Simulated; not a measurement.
Records of electronic-structure calculations.

```cif
data_ws2
_symmetry_space_group_name_H-M 'P 1'
_symmetry_Int_Tables_number 1
_cell_length_a 3.1559
_cell_length_b 3.1559
_cell_length_c 33.3123
_cell_angle_alpha 90.000
_cell_angle_beta 90.000
_cell_angle_gamma 120.000
_cell_volume 287.33
loop_
_atom_site_label
_atom_site_type_symbol
_atom_site_fract_x
_atom_site_fract_y
_atom_site_fract_z
_atom_site_occupancy
S1 S 0.33333 0.66667 0.27017 1
W2 W 0.00000 0.00000 0.31750 1
S3 S 0.33333 0.66667 0.36478 1
S4 S 0.00000 0.00000 0.45274 1
W5 W 0.33333 0.66667 0.50000 1
S6 S 0.00000 0.00000 0.54726 1
S7 S 0.33333 0.66667 0.63522 1
W8 W 0.00000 0.00000 0.68250 1
S9 S 0.33333 0.66667 0.72983 1
_calc_subject '3-layer 2H-WS2 (2H stacking) in a perpendicular field'
_calc_method 'plane-wave DFT, PBE-D3(BJ), built-in PAW (and 1 further level or step)'
_calc_program 'unnamed code'
_calc_settings_of_one_run 'cutoff 420 eV, 18×18×1 k-mesh, smearing width 0.02585 eV, 3 layers, stack 3-layer 2H-WS2 (2H stacking), PAW set soft 2'
_calc_cost '12 runs, 13 min in all on 4 threads of Intel Xeon at 2.50GHz (Skylake/Cascade Lake), shared host (the runs of this entry)'
_calc_notes 'The program’s warnings: xc potential rough in thin density. Semilocal functionals give gaps that are too small, and excitons are not included. Spin-orbit coupling is left out, which matters for the bands of elements this heavy.'
_calc_gap_without_field '1.13 eV'
_calc_ionisation_energy_upper_face '5.14 eV'
_calc_electron_affinity_upper_face '4.00 eV'
_calc_equivalent_conductor_thickness_atoms_held '15.4 Å'
```

[Logs are printed without paths, hosts, clocks, repeated set-up lines and the standing remarks that a program may print on its own settings, such as how far it seeks lower states.]

[Hosts, paths, dates, database ids (printed as entryN), source tags and the programs' standing remarks are cut or masked in the printed files.]

[Maps of the electrostatic potential energy from the program leave out the sawtooth potential of an applied field or a dipole correction, so their vacuum need not be flat; planar profiles and work functions include it.]
